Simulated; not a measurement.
# Simulated STM of Co monolayer on V(110), started ferromagnetic, part 2 of 3

What would an STM show on Co monolayer on V(110), started ferromagnetic at several biases?

Plane-wave DFT, PBE, built-in PAW (the session's first sound run).

So far. Step 2 (Relaxation): The work function of the upper face is 4.23 eV.

### Step 3. Band densities for the images

This step: plane-wave DFT, PBE, built-in PAW; Tersoff-Hamann images.

In the Tersoff-Hamann model the current follows the density of the states between the Fermi level and the bias, at the tip's place. That density is a faint tail, so the mesh is dense, empty bands are added and converged tightly, and narrow windows give the spectrum.

The input, input.yaml:

```yaml
crystal:
  lattice:
    - [4.2709249584, 0.0, 0.0]
    - [0.0, 3.02, 0.0]
    - [0.0, 0.0, 25.3157421248]
  atoms:
    - { symbol: V, position: [0.0, 0.0, 0.3357594637] }
    - { symbol: V, position: [0.5, 0.5, 0.3357594637] }
    - { symbol: V, position: [0.0, 0.5, 0.4201126093] }
    - { symbol: V, position: [0.5, 0.0, 0.4201126093] }
    - { symbol: V, position: [0.0, 0.0, 0.5019321142] }
    - { symbol: V, position: [0.5, 0.5, 0.5019321142] }
    - { symbol: V, position: [0.0, 0.5, 0.5853037899] }
    - { symbol: V, position: [0.5, 0.0, 0.5853037899] }
    - { symbol: Co, position: [0.0, 0.0, 0.6571907799], spin: 3.0 }
    - { symbol: Co, position: [0.5, 0.5, 0.6571907799], spin: 3.0 }
magnetization:
  spin_polarized: true
kpoints:
  mp_grid: { grid: [14, 20, 1] }
hamiltonian:
  xc: pbe
scf:
  occupations: { method: fermi_dirac, width: 0.05 }
  convergence: { dr2_threshold: 1.0e-09 }
  n_extra_bands: 22
efield:
  axis: 3
  dipole_correction: true
  ramp_position: 0.97
  ramp_width: 0.06
output:
  band_densities:
    - { e_range: [-0.2, 0] }
    - { e_range: [-0.7, 0] }
    - { e_range: [-1.5, 0] }
    - { e_range: [0, 0.2] }
    - { e_range: [0, 0.7] }
    - { e_range: [0, 1.5] }
    - { e_range: [-2.0, -1.8] }
    - { e_range: [-1.8, -1.6] }
    - { e_range: [-1.6, -1.4] }
    - { e_range: [-1.4, -1.2] }
    - { e_range: [-1.2, -1.0] }
    - { e_range: [-1.0, -0.8] }
    - { e_range: [-0.8, -0.6] }
    - { e_range: [-0.6, -0.4] }
    - { e_range: [-0.4, -0.2] }
    - { e_range: [0.2, 0.4] }
    - { e_range: [0.4, 0.6] }
    - { e_range: [0.6, 0.8] }
    - { e_range: [0.8, 1.0] }
    - { e_range: [1.0, 1.2] }
    - { e_range: [1.2, 1.4] }
    - { e_range: [1.4, 1.6] }
    - { e_range: [1.6, 1.8] }
    - { e_range: [1.8, 2.0] }
  band_residual_tolerance: 0.0001
  dos: { projected: true, e_range: [-5, 4] }
  write_potential: true
  write_density: true
  volumetric_format: npy
```

Started as:

```sh
dft run input.yaml --threads 4 --pin off --max-ram 6144MiB --backend cpu --events-out ev --progress --plain --runs-dir out
```

Numbers of over 12 decimals in the logs are rounded to 6 here.

Log:

```text
[...]
Crystal: 10 atoms, lattice volume = 326.527 Å³
Basis set: ecut = 420 eV, 6301 PW (Γ)
Bands: 91, of which v1, the nominal top of the filled ones, is band 69 counted from 1 (68 counted from 0)
Symmetry: 8 space group operations
k-points: 88 of 280
[...]
Starting moments: Σ|m| = 6 μB on 2 of 10 sites
[...]
SCF iter   1: F=—  HF=-33558.214048 eV  |F-HF|=—  |Δ(HF+E_count)|=         —  Δρ=5.45e-2 (↑5.45e-2 ↓3.70e-2)  dr2=2.20e2  dr2_m=9.52e-1  M=4.433 μB ∫|m|=5.097 μB  β_m=1.00  ethr=3.10e-3  p=0.000 e·Å  D=2.00e-6 V/Å  ΔV_dip=-0.00 eV  dr2_dipole=1.29e0  V_vac-E_F(+/−)=9.06/9.06 eV  ⟨swp⟩=8.4  Hψ=72651  notcnv=0  defer=3
[...]
SCF iter  22: F=-33548.098244 eV  HF=-33548.098244 eV  |F-HF|=2.18e-10  |Δ(HF+E_count)|=  9.46e-11  Δρ=1.90e-7 (↑1.41e-7 ↓1.90e-7)  dr2=3.37e-10  dr2_m=2.90e-11  M=2.785 μB ∫|m|=3.497 μB  ethr=1.00e-12  p=0.045 e·Å  D=2.48e-2 V/Å  ΔV_dip=-0.63 eV  dr2_dipole=5.78e-12  V_vac-E_F(+/−)=4.20/4.82 eV  ⟨swp⟩=13.6  Hψ=69093  notcnv=0
SCF 1 converged in 22 iterations: F = -33548.098244 eV  dr2 = 3.37e-10
[...]
NSCF: frozen V_eff on 49 k-points
efield: sawtooth ramp at fractional position 0.9700 (kept from the solve that this one continues, or follows in the run), width 0.0600; the density the first Hamiltonian is built on has a dipole p = 0.045 e·Å; the dipole correction subtracts the counter field D = 2.48e-2 V/Å, which shifts the + side's vacuum level by -0.63 eV against the − side's; the planar-averaged density in the ramp window peaks in size at 1.1e-5 e/Å³
SCF converged after 22 iterations
Magnetization: 2.7846 μB (70.3923 up, 67.6077 down)
Absolute magnetization: 3.5380 μB (∫|ρ↑−ρ↓|, with the PAW one-centre terms)
[...]
Per-site moments (μB) at R_I (Å): [(-0.028222, 1.078851), (-0.028222, 1.078851), (0.015780, 1.057358), (0.015780, 1.057358), (0.011723, 1.057358), (0.011723, 1.057358), (0.060492, 0.975459), (0.060492, 0.975459), (1.375398, 0.975459), (1.375398, 0.975459)]
Free energy (F): -33548.098244 eV
[...]
Internal energy: -33547.985895 eV  (E = F + TS)
E sigma→0 (E₀):  -33548.042070 eV
Entropy (-TS):   -0.112349 eV (-11.235 meV/atom)
Fermi energy:    4.147429 eV
Dipole field:    D = 0.024843 V/Å  (p = 0.044830 e·Å, saw-weighted, corrected)
Work function:   Φ+ = 4.1953 eV   Φ− = 4.8243 eV
[...]
--- Band table (eV; the first three rows and the last of 176) ---
  k-point 0 ↑: bands = [... 65 lower, 3.8142, 3.8781, 4.2838, 4.3678, 4.4001, 4.4758, 4.7107, 4.8071, ... 18 higher]
  k-point 1 ↑: bands = [... 65 lower, 3.8052, 3.8676, 4.2207, 4.3384, 4.3598, 4.4654, 4.6854, 4.8351, ... 18 higher]
  k-point 2 ↑: bands = [... 65 lower, 3.7801, 3.8302, 4.0760, 4.1811, 4.3378, 4.4303, 4.5732, 4.8999, ... 18 higher]
  k-point 87 ↓: bands = [... 65 lower, 4.2927, 4.3770, 4.3770, 4.5804, 4.5804, 4.6746, 4.6746, 5.6254, ... 18 higher]
--- Band densities, each state counted as filled ---
  window                                       electrons  max residual (eV)  cut levels
  e_range: [-0.2, 0]                 1.350000 + 1.357143             4.3e-6           0
  e_range: [-0.7, 0]                 5.925000 + 6.239286             4.3e-6           0
  e_range: [-1.5, 0]               12.810714 + 14.139286             4.3e-6           0
  e_range: [0, 0.2]                  1.160714 + 1.546429             9.0e-6           0
  e_range: [0, 0.7]                  3.878571 + 5.410714             4.8e-5           0
  e_range: [0, 1.5]                  7.578571 + 9.875000             4.8e-5           0
  e_range: [-2, -1.8]                1.592857 + 1.564286             3.1e-6           0
  e_range: [-1.8, -1.6]              1.435714 + 1.389286             3.1e-6           0
  e_range: [-1.6, -1.4]              1.642857 + 1.642857             3.1e-6           0
  e_range: [-1.4, -1.2]              1.053571 + 1.535714             3.2e-6           0
  e_range: [-1.2, -1]                1.825000 + 2.139286             3.1e-6           0
  e_range: [-1, -0.8]                1.978571 + 2.185714             3.1e-6           0
  e_range: [-0.8, -0.6]              1.903571 + 2.114286             3.1e-6           0
  e_range: [-0.6, -0.4]              1.721429 + 1.946429             3.1e-6           0
  e_range: [-0.4, -0.2]              2.000000 + 1.946429             3.1e-6           0
  e_range: [0.2, 0.4]                1.203571 + 2.192857             1.1e-5           0
  e_range: [0.4, 0.6]                1.053571 + 1.167857             4.8e-5           0
  e_range: [0.6, 0.8]                1.021429 + 0.960714             4.3e-5           0
  e_range: [0.8, 1]                  0.850000 + 0.967857             3.3e-5           0
  e_range: [1, 1.2]                  0.821429 + 1.242857             4.8e-5           0
  e_range: [1.2, 1.4]                0.946429 + 1.164286             3.6e-5           0
  e_range: [1.4, 1.6]                1.160714 + 1.317857             3.9e-5           0
  e_range: [1.6, 1.8]                1.485714 + 1.417857             4.2e-5           0
  e_range: [1.8, 2]                  2.071429 + 1.921429             4.4e-5           0
```

It took 3.8 min on 4 threads of Intel Xeon Platinum 8559C (Emerald Rapids), shared host; peak memory 4.9 GiB; 15 min of CPU time.

Numbers from this step:

```yaml
energy_at_zero_smearing: -33548.0421 eV
total_moment: 2.785 μB
work_function_upper_face: 4.195 eV
work_function_lower_face: 4.824 eV
dipole_along_the_normal: 0.04483 e·Å
decay_constant_at_minus_0p2_v: 1.118 Å⁻¹
decay_constant_at_minus_0p7_v: 1.160 Å⁻¹
decay_constant_at_minus_1p5_v: 1.184 Å⁻¹
decay_constant_at_plus_0p2_v: 1.080 Å⁻¹
decay_constant_at_plus_0p7_v: 1.050 Å⁻¹
decay_constant_at_plus_1p5_v: 0.9601 Å⁻¹
step_between_the_vacuum_levels: -0.6289 eV
```

Tip height over the top atom over a1 and a2. Constant current at the density 3.371e-05 e/Å^3, sample bias +0.2 V.

Ten even steps from '_' (3.482 Å) to '@' (3.515 Å):
```
@@@@@@@@%%##****++==--::..__________..::--==++****##%%@@@@@@
@@@@@@%%%%##****++==--::....______....::--==++****##%%%%@@@@
%%%%%%%%####****++==----::::......::::----==++****####%%%%%%
########********++====------::::::------====++********######
**************++++++========------========++++++************
++++++++++++++++++++++++++++++++++++++++++++++++++++++++++++
----========++++++**************************++++++========--
::::------====++********##############********++====------::
....::::----==++****####%%%%%%%%%%%%%%####****++==----::::..
____....::--==++****##%%%%@@@@@@@@@@%%%%##****++==--::....__
______..::--==++****##%%@@@@@@@@@@@@@@%%##****++==--::..____
______..::--==++****##%%@@@@@@@@@@@@@@%%##****++==--::..____
______..::--==++****##%%@@@@@@@@@@@@@@%%##****++==--::..____
____....::--==++****##%%%%@@@@@@@@@@%%%%##****++==--::....__
....::::----==++****####%%%%%%%%%%%%%%####****++==----::::..
::::------====++********##############********++====------::
----========++++++**************************++++++========--
++++++++++++++++++++++++++++++++++++++++++++++++++++++++++++
**************++++++========------========++++++************
########********++====------::::::------====++********######
%%%%%%%%####****++==----::::......::::----==++****####%%%%%%
@@@@@@%%%%##****++==--::....______....::--==++****##%%%%@@@@
@@@@@@@@%%##****++==--::..__________..::--==++****##%%@@@@@@
@@@@@@@@%%##****++==--::..__________..::--==++****##%%@@@@@@
```
Columns: a1 from 0 to 0.967; rows upwards: a2 from 0 to 0.958.

Tip height over the top atom over a1 and a2. Constant current at the density 2.401e-04 e/Å^3, sample bias +0.7 V.

Ten even steps from '_' (3.488 Å) to '@' (3.514 Å):
```
@@@@@@%%##**++==--::....______________....::--==++**##%%@@@@
@@@@%%%%##**++==----::....__________....::----==++**##%%%%@@
%%%%%%##****++==----::::..............::::----==++****##%%%%
####******++++==--------::::::::::::::--------==++++******##
******++++++======--------------------------======++++++****
++++++====================++++++++++====================++++
--------------======++++++**********++++++======------------
::::::::--------==++++******######******++++==--------::::::
........::::----==++****##%%%%%%%%%%##****++==----::::......
______....::----==++**##%%%%@@@@@@%%%%##**++==----::....____
________....::--==++**##%%@@@@@@@@@@%%##**++==--::....______
________....::--==++**##%%@@@@@@@@@@%%##**++==--::....______
________....::--==++**##%%@@@@@@@@@@%%##**++==--::....______
______....::----==++**##%%%%@@@@@@%%%%##**++==----::....____
........::::----==++****##%%%%%%%%%%##****++==----::::......
::::::::--------==++++******######******++++==--------::::::
--------------======++++++**********++++++======------------
++++++====================++++++++++====================++++
******++++++======--------------------------======++++++****
####******++++==--------::::::::::::::--------==++++******##
%%%%%%##****++==----::::..............::::----==++****##%%%%
@@@@%%%%##**++==----::....__________....::----==++**##%%%%@@
@@@@@@%%##**++==--::....______________....::--==++**##%%@@@@
@@@@@@%%##**++==--::....______________....::--==++**##%%@@@@
```
Columns: a1 from 0 to 0.967; rows upwards: a2 from 0 to 0.958.

Tip height over the top atom over a1 and a2. Constant current at the density 6.524e-04 e/Å^3, sample bias +1.5 V, tip polarisation 0.4 along the up spin.

Values in Å, 12 rows by 16 columns, each cell a mean:
```
3.510 3.508 3.506 3.502 3.498 3.495 3.493 3.492 3.492 3.492 3.494 3.497 3.500 3.504 3.507 3.509
3.507 3.506 3.503 3.501 3.499 3.497 3.496 3.495 3.495 3.495 3.496 3.498 3.500 3.502 3.504 3.507
3.502 3.502 3.501 3.499 3.499 3.499 3.499 3.500 3.500 3.499 3.499 3.499 3.499 3.500 3.501 3.502
3.497 3.497 3.497 3.498 3.500 3.501 3.503 3.504 3.505 3.504 3.502 3.500 3.499 3.498 3.497 3.497
3.493 3.494 3.495 3.497 3.500 3.503 3.506 3.508 3.509 3.507 3.505 3.502 3.498 3.496 3.494 3.493
3.491 3.491 3.494 3.496 3.500 3.504 3.507 3.510 3.511 3.509 3.506 3.502 3.498 3.495 3.492 3.491
3.491 3.492 3.494 3.497 3.500 3.504 3.507 3.509 3.510 3.508 3.506 3.502 3.498 3.495 3.493 3.492
3.495 3.495 3.496 3.498 3.500 3.502 3.504 3.507 3.507 3.506 3.503 3.501 3.499 3.497 3.496 3.495
3.500 3.499 3.499 3.499 3.499 3.500 3.501 3.502 3.502 3.502 3.501 3.499 3.499 3.499 3.499 3.499
3.505 3.504 3.502 3.500 3.499 3.498 3.497 3.497 3.497 3.497 3.497 3.498 3.500 3.501 3.503 3.504
3.509 3.507 3.505 3.502 3.498 3.496 3.494 3.493 3.493 3.494 3.495 3.497 3.500 3.503 3.506 3.508
3.511 3.509 3.506 3.502 3.498 3.495 3.492 3.491 3.491 3.491 3.494 3.496 3.500 3.504 3.507 3.510
```
Columns: a1 from 0 to 0.967; rows upwards: a2 from 0 to 0.958.

Tip height over the top atom over a1 and a2. Constant current at the density 1.324e-05 e/Å^3, sample bias -0.2 V, tip polarisation 0.4 along the up spin.

Ten even steps from '0' (3.487 Å) to '9' (3.507 Å):
```
999999887643200000234678899999
999998887644210001244678889999
888888887654322122345678888888
778888887664432223446678888887
666678887666444444466678887666
455666788766655455666788766655
444466678887666666678887666444
223446678888887778888887664432
122345678888888888888887654322
001244678889999999998887644210
000234678899999999999887643200
000234678899999999999887643200
000234678899999999999887643200
001244678889999999998887644210
122345678888888888888887654322
223446678888887778888887664432
444466678887666666678887666444
455666788766655455666788766655
666678887666444444466678887666
778888887664432223446678888887
888888887654322122345678888888
999998887644210001244678889999
999999887643200000234678899999
999999887643200000234678899999
```
Columns: a1 from 0 to 0.967; rows upwards: a2 from 0 to 0.958.

Density over a1 and a2. Constant height 3.5 Å over the top atom, sample bias +1.5 V, tip polarisation 0.4 along the up spin.

Ten even steps from '0' (6.41 × 1e-4 e/Å³) to '9' (6.66 × 1e-4 e/Å³):
```
999876543221000000012234567899
998876543221110001112234567889
887765543322111111122334556778
777665443332222222223334456677
665554443333333333333334445556
544444444444444544444444444444
333333334445556665554443333333
222223334456677777665443332222
111122334556778887765543322111
001112234567889998876543221110
000012234567899999876543221000
000011234567899999876543211000
000012234567899999876543221000
001112234567889998876543221110
111122334556778887765543322111
222223334456677777665443332222
333333334445556665554443333333
544444444444444544444444444444
665554443333333333333334445556
777665443332222222223334456677
887765543322111111122334556778
998876543221110001112234567889
999876543221000000012234567899
999876543211000000011234567899
```
Columns: a1 from 0 to 0.967; rows upwards: a2 from 0 to 0.958.

Table of local density of states 4 A over the top atom by energy, zero at the Fermi level; values in e/(Å³ eV):

| energy (eV) | mean over the cell | over the first top atom | over the second top atom | over Co (atom 9) | over V (atom 7) |
| --- | --- | --- | --- | --- | --- |
| -1.90 | 1.5e-5 | 1.5e-5 | 1.5e-5 | 1.5e-5 | 1.5e-5 |
| -1.70 | 1.5e-5 | 1.5e-5 | 1.5e-5 | 1.5e-5 | 1.5e-5 |
| -1.50 | 3.2e-5 | 3.2e-5 | 3.2e-5 | 3.2e-5 | 3.3e-5 |
| -1.30 | 2.1e-5 | 2.0e-5 | 2.0e-5 | 2.0e-5 | 2.1e-5 |
| -1.10 | 1.7e-5 | 1.6e-5 | 1.6e-5 | 1.6e-5 | 1.7e-5 |
| -0.90 | 3.0e-5 | 3.0e-5 | 3.0e-5 | 3.0e-5 | 3.0e-5 |
| -0.70 | 3.4e-5 | 3.4e-5 | 3.4e-5 | 3.4e-5 | 3.4e-5 |
| -0.50 | 1.7e-5 | 1.6e-5 | 1.6e-5 | 1.6e-5 | 1.7e-5 |
| -0.30 | 2.5e-5 | 2.5e-5 | 2.5e-5 | 2.5e-5 | 2.5e-5 |
| -0.10 | 2.6e-5 | 2.6e-5 | 2.6e-5 | 2.6e-5 | 2.5e-5 |
| 0.10 | 5.8e-5 | 5.9e-5 | 5.9e-5 | 5.9e-5 | 5.7e-5 |
| 0.30 | 1.5e-4 | 1.5e-4 | 1.5e-4 | 1.5e-4 | 1.5e-4 |
| 0.50 | 1.4e-4 | 1.5e-4 | 1.5e-4 | 1.5e-4 | 1.4e-4 |
| 0.70 | 1.6e-4 | 1.6e-4 | 1.6e-4 | 1.6e-4 | 1.6e-4 |
| 0.90 | 2.2e-4 | 2.3e-4 | 2.3e-4 | 2.3e-4 | 2.2e-4 |
| 1.10 | 2.8e-4 | 2.8e-4 | 2.8e-4 | 2.8e-4 | 2.8e-4 |
| 1.30 | 1.8e-4 | 1.9e-4 | 1.9e-4 | 1.9e-4 | 1.8e-4 |
| 1.50 | 1.6e-4 | 1.6e-4 | 1.6e-4 | 1.6e-4 | 1.6e-4 |
| 1.70 | 1.7e-4 | 1.7e-4 | 1.7e-4 | 1.7e-4 | 1.6e-4 |
| 1.90 | 2.3e-4 | 2.3e-4 | 2.3e-4 | 2.3e-4 | 2.3e-4 |

Table of spin polarisation of the vacuum states at 4 A by energy, zero at the Fermi level:

| energy (eV) | mean over the cell | over the first top atom | over the second top atom | over Co (atom 9) | over V (atom 7) |
| --- | --- | --- | --- | --- | --- |
| -1.90 | 0.701 | 0.717 | 0.717 | 0.717 | 0.681 |
| -1.70 | 0.368 | 0.378 | 0.378 | 0.378 | 0.356 |
| -1.50 | 0.0517 | 0.0928 | 0.0928 | 0.0928 | 0.0135 |
| -1.30 | -0.855 | -0.850 | -0.850 | -0.850 | -0.865 |
| -1.10 | -0.847 | -0.826 | -0.826 | -0.826 | -0.859 |
| -0.90 | -0.859 | -0.852 | -0.852 | -0.852 | -0.857 |
| -0.70 | -0.836 | -0.824 | -0.824 | -0.824 | -0.844 |
| -0.50 | -0.404 | -0.372 | -0.372 | -0.372 | -0.418 |
| -0.30 | -0.155 | -0.145 | -0.145 | -0.145 | -0.154 |
| -0.10 | -0.438 | -0.440 | -0.440 | -0.440 | -0.431 |
| 0.10 | -0.270 | -0.283 | -0.283 | -0.283 | -0.256 |
| 0.30 | 0.136 | 0.131 | 0.131 | 0.131 | 0.139 |
| 0.50 | 0.195 | 0.195 | 0.195 | 0.195 | 0.195 |
| 0.70 | -0.272 | -0.274 | -0.274 | -0.274 | -0.271 |
| 0.90 | -0.0310 | -0.0345 | -0.0345 | -0.0345 | -0.0282 |
| 1.10 | -0.127 | -0.129 | -0.129 | -0.129 | -0.124 |
| 1.30 | 0.0631 | 0.0556 | 0.0556 | 0.0556 | 0.0708 |
| 1.50 | -0.0214 | -0.0264 | -0.0264 | -0.0264 | -0.0148 |
| 1.70 | 0.0839 | 0.0825 | 0.0825 | 0.0825 | 0.0855 |
| 1.90 | 0.327 | 0.327 | 0.327 | 0.327 | 0.328 |

States from 0 to 0.7 eV. The planar mean of the window's density by height over the top atom:

| height over the top atom (Å) | planar mean of the window's density (e/Å³) |
| --- | --- |
| 1.50 | 0.0112 |
| 1.75 | 0.00732 |
| 2.00 | 0.00463 |
| 2.25 | 0.00289 |
| 2.50 | 0.00179 |
| 2.75 | 0.00109 |
| 3.00 | 6.6e-4 |
| 3.25 | 4.0e-4 |
| 3.50 | 2.4e-4 |
| 3.75 | 1.4e-4 |
| 4.00 | 8.5e-5 |
| 4.25 | 5.0e-5 |
| 4.50 | 2.9e-5 |
| 4.75 | 1.7e-5 |
| 5.00 | 1.0e-5 |
| 5.25 | 5.8e-6 |
| 5.50 | 3.4e-6 |
| 5.75 | 2.0e-6 |
| 6.00 | 1.2e-6 |
| 6.25 | 6.8e-7 |
| 6.50 | 4.0e-7 |
| 6.75 | 2.3e-7 |
| 7.00 | 1.4e-7 |

(Part 2 of 3 ends here.)

[Logs are printed without paths, hosts, clocks, repeated set-up lines and the standing remarks that a program may print on its own settings, such as how far it seeks lower states.]

[Hosts, paths, dates, database ids (printed as entryN), source tags and the programs' standing remarks are cut or masked in the printed files.]
